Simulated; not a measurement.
## Gap series from Zn(0001) / 4.75 Å vacuum / Zn(0001)

The current across several gaps between the same faces, first Zn(0001) / 4.75 Å vacuum / Zn(0001).

Program: an electronic-structure code. Level of theory: plane-wave DFT, PBE, PAW files; density and current solved under bias between two reservoirs (Landauer), atoms on ideal sites; PAW set soft_1. Results are calculated unless marked as measured.

Most raw output is cut from this account.

## Step 1: Starting point

The cell holds 20 atoms: 20 Zn. Cell: a = 2.665 Å, b = 2.665 Å, c = 63.270 Å, α = 90.0°, β = 90.0°, γ = 120.0°. It derives from Zn. Regions: left lead, 10 atoms (10 Zn); right lead, 10 atoms (10 Zn). Vacuum lies along c.

## Step 2: Gap of 4.75 Å

The density is solved on a 8×8 mesh with one point along the slab's normal, since vacuum closes the cell; the transmission takes a finer 18×18 mesh, because tunnelling weighs small parts of the zone. The current is taken at 300 K, and the energy step of 0.036 eV resolves that Fermi function; the density is filled with the wider smearing of 0.1 eV, which the coarser mesh needs. The outer part of each lead acts as a reservoir.

input.yaml

```yaml
crystal:
  lattice:
    - [2.6648, 0.0, 0.0]
    - [-1.3324, 2.307784496, 0.0]
    - [0.0, 0.0, 63.2703]
  atoms:
    - { symbol: Zn, position: [0.3333333333, 0.6666666667, 0.1106364282] }
    - { symbol: Zn, position: [0.6666666667, 0.3333333333, 0.1497282295] }
    - { symbol: Zn, position: [0.3333333333, 0.6666666667, 0.1888200309] }
    - { symbol: Zn, position: [0.6666666667, 0.3333333333, 0.2279118322] }
    - { symbol: Zn, position: [0.3333333333, 0.6666666667, 0.2670036336] }
    - { symbol: Zn, position: [0.6666666667, 0.3333333333, 0.306095435] }
    - { symbol: Zn, position: [0.3333333333, 0.6666666667, 0.3451872363] }
    - { symbol: Zn, position: [0.6666666667, 0.3333333333, 0.3842790377] }
    - { symbol: Zn, position: [0.3333333333, 0.6666666667, 0.4233708391] }
    - { symbol: Zn, position: [0.6666666667, 0.3333333333, 0.4624626404] }
    - { symbol: Zn, position: [0.6666666667, 0.3333333333, 0.5375373596] }
    - { symbol: Zn, position: [0.3333333333, 0.6666666667, 0.5766291609] }
    - { symbol: Zn, position: [0.6666666667, 0.3333333333, 0.6157209623] }
    - { symbol: Zn, position: [0.3333333333, 0.6666666667, 0.6548127637] }
    - { symbol: Zn, position: [0.6666666667, 0.3333333333, 0.693904565] }
    - { symbol: Zn, position: [0.3333333333, 0.6666666667, 0.7329963664] }
    - { symbol: Zn, position: [0.6666666667, 0.3333333333, 0.7720881678] }
    - { symbol: Zn, position: [0.3333333333, 0.6666666667, 0.8111799691] }
    - { symbol: Zn, position: [0.6666666667, 0.3333333333, 0.8502717705] }
    - { symbol: Zn, position: [0.3333333333, 0.6666666667, 0.8893635718] }
kpoints:
  mp_grid: { grid: [8, 8, 1] }
hamiltonian:
  xc: pbe
  pseudopotentials: { kind: paw, paw: { folder: soft_1 } }
scf:
  occupations: { method: fermi_dirac, width: 0.1 }
  max_iter: 80
output:
  current_voltage:
    leads: [[4, 6], [14, 16]]
    bias: [0.6]
    kmesh: [18, 18]
    de: 0.036
    electrode_ends: [9, 10]
  write_potential: true
  write_density: true
  volumetric_format: npy
  elf: true
```

Run with:

```
dft run input.yaml --threads 4 --pin off --max-ram 15360MiB --backend cpu --events-out ev --progress --plain --runs-dir out
```

The job ended after 4 min (4 threads of Arm Neoverse V1, shared host; peak memory 2 GiB).

Numbers from this step:

```yaml
free_energy: -66379.8920 eV
energy_at_zero_smearing: -66379.7874 eV
fermi_energy: 7.615 eV
conductance_at_0_v: 7.57e13 S/m²
conductance_at_0_v_per_cell: 0.06011 G₀
current_at_0p6_v: 2.53e-6 A
voltage_drop_at_0p6_v: 0.5806 V
cell_area: 6.150 Å²
i_v_at_the_lowest_positive_bias_per_cell: 0.05442 G₀
```

Cell area 6.150 Å². The current through one cell, I by bias:

| bias (V) | current through one cell, I (μA) |
| --- | --- |
| 0.000 | 0 |
| 0.600 | 2.53 |

Curves for up to five of the biases; the window between the two Fermi levels is ±V/2. Table of transmission per spin, zone mean by energy, zero at the mean Fermi level; read off at these points:

| energy (eV) | 0 V | 0.6 V |
| --- | --- | --- |
| -0.576 | - | 0.0413 |
| -0.504 | - | 0.0426 |
| -0.468 | - | 0.0432 |
| -0.396 | - | 0.0441 |
| -0.360 | - | 0.0447 |
| -0.288 | 0.0498 | 0.0458 |
| -0.252 | 0.0510 | 0.0475 |
| -0.180 | 0.0547 | 0.0485 |
| -0.144 | 0.0560 | 0.0491 |
| -0.072 | 0.0582 | 0.0504 |
| -0.036 | 0.0592 | 0.0523 |
| 0.000 | 0.0600 | 0.0534 |
| 0.036 | 0.0609 | 0.0552 |
| 0.072 | 0.0623 | 0.0578 |
| 0.144 | 0.0652 | 0.0599 |
| 0.180 | 0.0664 | 0.0607 |
| 0.252 | 0.0686 | 0.0623 |
| 0.288 | 0.0698 | 0.0633 |
| 0.360 | - | 0.0680 |
| 0.396 | - | 0.0697 |
| 0.468 | - | 0.0713 |
| 0.504 | - | 0.0725 |
| 0.576 | - | 0.0751 |

Open channels of the leads at 0 V, zone mean against energy, zero at the Fermi level:

| energy (eV) | channels left | channels right |
| --- | --- | --- |
| -0.288 | 0.688 | 0.688 |
| -0.252 | 0.725 | 0.725 |
| -0.216 | 0.688 | 0.688 |
| -0.180 | 0.688 | 0.688 |
| -0.144 | 0.651 | 0.651 |
| -0.108 | 0.651 | 0.651 |
| -0.072 | 0.651 | 0.651 |
| -0.036 | 0.651 | 0.651 |
| 0.000 | 0.651 | 0.651 |
| 0.036 | 0.688 | 0.688 |
| 0.072 | 0.688 | 0.688 |
| 0.108 | 0.651 | 0.651 |
| 0.144 | 0.645 | 0.645 |
| 0.180 | 0.645 | 0.645 |
| 0.216 | 0.645 | 0.645 |
| 0.252 | 0.654 | 0.654 |
| 0.288 | 0.707 | 0.707 |

The Hartree potential energy less that at 0 V, planar mean, 0.6 V by z:

| z (Å) | Hartree potential energy less that at 0 V, planar mean, 0.6 V (eV) |
| --- | --- |
| 0 | -0.00794 |
| 2 | 0.106 |
| 4 | 0.219 |
| 6 | 0.300 |
| 8 | 0.302 |
| 10 | 0.301 |
| 12 | 0.299 |
| 14 | 0.296 |
| 16 | 0.293 |
| 18 | 0.291 |
| 20 | 0.290 |
| 22 | 0.293 |
| 24 | 0.292 |
| 26 | 0.289 |
| 28 | 0.290 |
| 30 | 0.277 |
| 32 | -0.0893 |
| 34 | -0.279 |
| 36 | -0.292 |
| 38 | -0.287 |
| 40 | -0.290 |
| 42 | -0.291 |
| 44 | -0.287 |
| 46 | -0.289 |
| 48 | -0.294 |
| 50 | -0.295 |
| 52 | -0.297 |
| 54 | -0.299 |
| 56 | -0.294 |
| 58 | -0.277 |
| 60 | -0.191 |
| 62 | -0.0797 |

Electrostatic potential energy in the ca plane at fractional y = 0.333, with atoms of Zn within 0.2 Å of it. With pseudopotentials it is smooth inside the atoms' cores, unlike the true potential.

Ten even steps from '0' (-50 eV) to '9' (12 eV), each cell a mean:
```
99988999742479998899996325899988999999999999
99999998510048999999983001699999999999999999
99999998500048999999982001599999999999999999
99999999610158999999984002699999999999999999
99888999854589998889997546899888899999999999
99766899988899986678999888999866899999999999
98755899999999986568999999999755799999999999
99767899987899987679999878999866899999999999
```
Columns run along c (16.0 Å, from fractional 0.72 to 0.97 of the cell; values clipped at the 3rd and 97th percentile), rows up along a (2.7 Å). Atoms in or near the plane, at fractional coordinates: Zn at (0.77, 0.67), Zn at (0.85, 0.67).

Valence density in the ca plane at fractional y = 0.333, with atoms of Zn within 0.2 Å of it. It is the smooth field of the valence electrons, not physical close to the nuclei.

Ten steps, logarithmic in the rise over the least value, from '0' (0 e/Å³) to '9' (33 e/Å³), each cell a mean:
```
00111100134311011110012342100111100000000000
00111001268631001110013785200011000000000000
00011001379731001100014896210011000000000000
00111001257621001110013674100011000000000000
00111100123210011111001232100111100000000000
01122100011110012211001111000122100000000000
01122100011100012221000111000122100000000000
01121100111110011211001111000122100000000000
```
Columns run along c (16.0 Å, from fractional 0.72 to 0.97 of the cell), rows up along a (2.7 Å). Atoms in or near the plane, at fractional coordinates: Zn at (0.77, 0.67), Zn at (0.85, 0.67).

ELF in the ca plane at fractional y = 0.333, with atoms of Zn within 0.2 Å of it. It is the smooth field of the valence electrons, not physical close to the nuclei.

Ten even steps from '0' (0.00) to '9' (0.46), each cell a mean:
```
55555554321234555455543213445555676420000000
47888764300024578787532001346788986420000000
47999864200023589997531000346899997420000000
56777764310034577777532001345677886420000000
55444554432344554445543223445444566420000000
44433445555555443334555555554433455420000000
44333445666665443334456666654333445420000000
54433445544455544344554444554434455420000000
```
Columns run along c (16.0 Å, from fractional 0.72 to 0.97 of the cell), rows up along a (2.7 Å). Atoms in or near the plane, at fractional coordinates: Zn at (0.77, 0.67), Zn at (0.85, 0.67).

I/V at 0.6 V is 0.05442 G0 per cell.

By hand: at 0.6 V the transmission averages 0.0544 per spin between −V/2 and V/2, so I ≈ G0 T V = 7.748×10⁻⁵ S × 0.0544 × 0.6 V = 2.5e-6 A, against 2.5e-6 A from the program's sum.

## Step 3: The sweep at 6.5 Å, gap 6.5 A, plane to plane

The gap changes to 6.5 Å.

The cell differs from the one that the last finished run ended in (c 63.270 → 65.020 Å).

input.yaml

```yaml
crystal:
  lattice:
    - [2.6648, 0.0, 0.0]
    - [-1.3324, 2.307784496, 0.0]
    - [0.0, 0.0, 65.0203]
  atoms:
    - { symbol: Zn, position: [0.3333333333, 0.6666666667, 0.1076586851] }
    - { symbol: Zn, position: [0.6666666667, 0.3333333333, 0.1456983434] }
    - { symbol: Zn, position: [0.3333333333, 0.6666666667, 0.1837380018] }
    - { symbol: Zn, position: [0.6666666667, 0.3333333333, 0.2217776602] }
    - { symbol: Zn, position: [0.3333333333, 0.6666666667, 0.2598173186] }
    - { symbol: Zn, position: [0.6666666667, 0.3333333333, 0.297856977] }
    - { symbol: Zn, position: [0.3333333333, 0.6666666667, 0.3358966354] }
    - { symbol: Zn, position: [0.6666666667, 0.3333333333, 0.3739362937] }
    - { symbol: Zn, position: [0.3333333333, 0.6666666667, 0.4119759521] }
    - { symbol: Zn, position: [0.6666666667, 0.3333333333, 0.4500156105] }
    - { symbol: Zn, position: [0.6666666667, 0.3333333333, 0.5499843895] }
    - { symbol: Zn, position: [0.3333333333, 0.6666666667, 0.5880240479] }
    - { symbol: Zn, position: [0.6666666667, 0.3333333333, 0.6260637063] }
    - { symbol: Zn, position: [0.3333333333, 0.6666666667, 0.6641033646] }
    - { symbol: Zn, position: [0.6666666667, 0.3333333333, 0.702143023] }
    - { symbol: Zn, position: [0.3333333333, 0.6666666667, 0.7401826814] }
    - { symbol: Zn, position: [0.6666666667, 0.3333333333, 0.7782223398] }
    - { symbol: Zn, position: [0.3333333333, 0.6666666667, 0.8162619982] }
    - { symbol: Zn, position: [0.6666666667, 0.3333333333, 0.8543016566] }
    - { symbol: Zn, position: [0.3333333333, 0.6666666667, 0.8923413149] }
kpoints:
  mp_grid: { grid: [8, 8, 1] }
hamiltonian:
  xc: pbe
  pseudopotentials: { kind: paw, paw: { folder: soft_1 } }
scf:
  occupations: { method: fermi_dirac, width: 0.1 }
  max_iter: 80
output:
  current_voltage:
    leads: [[4, 6], [14, 16]]
    bias: [0.6]
    kmesh: [18, 18]
    de: 0.036
    electrode_ends: [9, 10]
  write_potential: true
  write_density: true
  volumetric_format: npy
```

The job ended after 3.7 min (4 threads; peak memory 1.9 GiB; 13 min of CPU time).

Numbers from this step:

| Property | Result |
| --- | --- |
| free energy | -66379.8765 eV |
| energy at zero smearing | -66379.7721 eV |
| Fermi energy | 7.304 eV |
| conductance at 0 V | 2.92e12 S/m² |
| conductance at 0 V per cell | 0.002321 G₀ |
| current at 0.6 V | 1.05e-7 A |
| voltage drop at 0.6 V | 0.5978 V |
| I/V at the lowest positive bias, per cell | 0.002251 G₀ |

Cell area 6.150 Å². Current through one cell, I against bias:

| bias (V) | current through one cell, I (nA) |
| --- | --- |
| 0.000 | 0 |
| 0.600 | 105 |

I/V at 0.6 V is 0.002251 G0 per cell, against 0.05442 at 4.75 Å.

## Step 4: Gap of 3.25 Å, plane to plane

The electrodes are moved to 3.25 Å; the physical settings stay.

The cell differs from the one that the last finished run ended in (c 65.020 → 61.770 Å).

input.yaml

```yaml
crystal:
  lattice:
    - [2.6648, 0.0, 0.0]
    - [-1.3324, 2.307784496, 0.0]
    - [0.0, 0.0, 61.7703]
  atoms:
    - { symbol: Zn, position: [0.3333333333, 0.6666666667, 0.1133230695] }
    - { symbol: Zn, position: [0.6666666667, 0.3333333333, 0.1533641572] }
    - { symbol: Zn, position: [0.3333333333, 0.6666666667, 0.1934052449] }
    - { symbol: Zn, position: [0.6666666667, 0.3333333333, 0.2334463326] }
    - { symbol: Zn, position: [0.3333333333, 0.6666666667, 0.2734874203] }
    - { symbol: Zn, position: [0.6666666667, 0.3333333333, 0.313528508] }
    - { symbol: Zn, position: [0.3333333333, 0.6666666667, 0.3535695957] }
    - { symbol: Zn, position: [0.6666666667, 0.3333333333, 0.3936106835] }
    - { symbol: Zn, position: [0.3333333333, 0.6666666667, 0.4336517712] }
    - { symbol: Zn, position: [0.6666666667, 0.3333333333, 0.4736928589] }
    - { symbol: Zn, position: [0.6666666667, 0.3333333333, 0.5263071411] }
    - { symbol: Zn, position: [0.3333333333, 0.6666666667, 0.5663482288] }
    - { symbol: Zn, position: [0.6666666667, 0.3333333333, 0.6063893165] }
    - { symbol: Zn, position: [0.3333333333, 0.6666666667, 0.6464304043] }
    - { symbol: Zn, position: [0.6666666667, 0.3333333333, 0.686471492] }
    - { symbol: Zn, position: [0.3333333333, 0.6666666667, 0.7265125797] }
    - { symbol: Zn, position: [0.6666666667, 0.3333333333, 0.7665536674] }
    - { symbol: Zn, position: [0.3333333333, 0.6666666667, 0.8065947551] }
    - { symbol: Zn, position: [0.6666666667, 0.3333333333, 0.8466358428] }
    - { symbol: Zn, position: [0.3333333333, 0.6666666667, 0.8866769305] }
kpoints:
  mp_grid: { grid: [8, 8, 1] }
hamiltonian:
  xc: pbe
  pseudopotentials: { kind: paw, paw: { folder: soft_1 } }
scf:
  occupations: { method: fermi_dirac, width: 0.1 }
  max_iter: 80
output:
  current_voltage:
    leads: [[4, 6], [14, 16]]
    bias: [0.6]
    kmesh: [18, 18]
    de: 0.036
    electrode_ends: [9, 10]
  write_potential: true
  write_density: true
  volumetric_format: npy
```

Wall time 3.7 min (4 threads); peak memory 1.8 GiB; 13 min of CPU time.

This step gave:

* free energy: -66379.9915 eV
* energy at zero smearing: -66379.8859 eV
* Fermi energy: 7.895 eV
* conductance at 0 V: 5.94e14 S/m²
* conductance at 0 V per cell: 0.4712 G₀
* current at 0.6 V: 1.94e-5 A
* voltage drop at 0.6 V: 0.3777 V
* I/V at the lowest positive bias, per cell: 0.4173 G₀

Cell area 6.150 Å². Table of current through one cell, I by bias:

| bias (V) | current through one cell, I (μA) |
| --- | --- |
| 0.000 | 0 |
| 0.600 | 19.4 |

I/V at 0.6 V is 0.4173 G0 per cell, against 0.002251 at 6.5 Å.

By hand for the two widest gaps: β = ln(0.0544/0.00225) / (6.5 − 4.75) Å = 1.82 Å⁻¹, and ħ²β²/8m = 0.9525 eV Å² × β² = 3.16 eV.

## Step 5: The ladder

Times are for 4 threads of Arm Neoverse V1, shared host. Results by setting:

| no. | gap (A, plane to plane) | I/V at the lowest positive bias, per cell (G₀) | current at 0.6 V (A) | time | memory (GiB) |
| --- | --- | --- | --- | --- | --- |
| 1 | 3.25 | 0.4173 | 1.94e-5 | 3.7 min | 1.8 |
| 2 | 4.75 | 0.05442 | 2.53e-6 | 4 min | 2.0 |
| 3 | 6.5 | 0.002251 | 1.05e-7 | 3.7 min | 1.9 |

The runs together. Transmission per spin at 0 V, zone mean against energy, zero at the Fermi level:

| energy (eV) | 3.25 | 4.75 | 6.5 |
| --- | --- | --- | --- |
| -0.288 | 0.449 | 0.0498 | 0.00170 |
| -0.252 | 0.472 | 0.0510 | 0.00176 |
| -0.216 | 0.473 | 0.0531 | 0.00185 |
| -0.180 | 0.470 | 0.0547 | 0.00193 |
| -0.144 | 0.466 | 0.0560 | 0.00200 |
| -0.108 | 0.466 | 0.0572 | 0.00208 |
| -0.072 | 0.467 | 0.0582 | 0.00216 |
| -0.036 | 0.467 | 0.0592 | 0.00224 |
| 0.000 | 0.467 | 0.0600 | 0.00232 |
| 0.036 | 0.500 | 0.0609 | 0.00240 |
| 0.072 | 0.479 | 0.0623 | 0.00250 |
| 0.108 | 0.461 | 0.0638 | 0.00260 |
| 0.144 | 0.460 | 0.0652 | 0.00270 |
| 0.180 | 0.459 | 0.0664 | 0.00280 |
| 0.216 | 0.457 | 0.0675 | 0.00291 |
| 0.252 | 0.455 | 0.0686 | 0.00301 |
| 0.288 | 0.455 | 0.0698 | 0.00312 |

## Step 6: Results

| Property | Result |
| --- | --- |
| I/V at 0.6 V, gap 3.25 Å | 0.4173 G0 per cell |
| I/V at 0.6 V, gap 4.75 Å | 0.05442 G0 per cell |
| I/V at 0.6 V, gap 6.5 Å | 0.002251 G0 per cell |
| decay constant β over all gaps | 1.61 Å⁻¹ |
| decay constant β between the two widest gaps | 1.82 Å⁻¹ |
| apparent barrier ħ²β²/8m from the widest gaps | 3.16 eV |

What this shows: Between the two widest gaps the current (at 0.6 V) falls by a factor of 6.2 per ångström (β = 1.8 Å⁻¹), an apparent barrier of 3.2 eV. The gaps are counted from plane to plane of nuclei. Over all gaps β is 1.6 Å⁻¹, lower, since the current saturates towards contact (0.42 G0 per cell at 3.25 Å). An apparent barrier under the work function is expected while the two surface potentials overlap. At 0.6 V the share of the bias that falls between the cuts in the two leads rises from 63 % at 3.25 Å to 99.6 % at 6.5 Å. On every other k-point the current at 3.25 Å differs by up to 11 % (at 0.6 V), so the mesh isn't converged.

[Logs are printed without paths, hosts, clocks, repeated set-up lines and the standing remarks that a program may print on its own settings, such as how far it seeks lower states.]

[Hosts, paths, dates, database ids (printed as entryN), source tags and the programs' standing remarks are cut or masked in the printed files.]
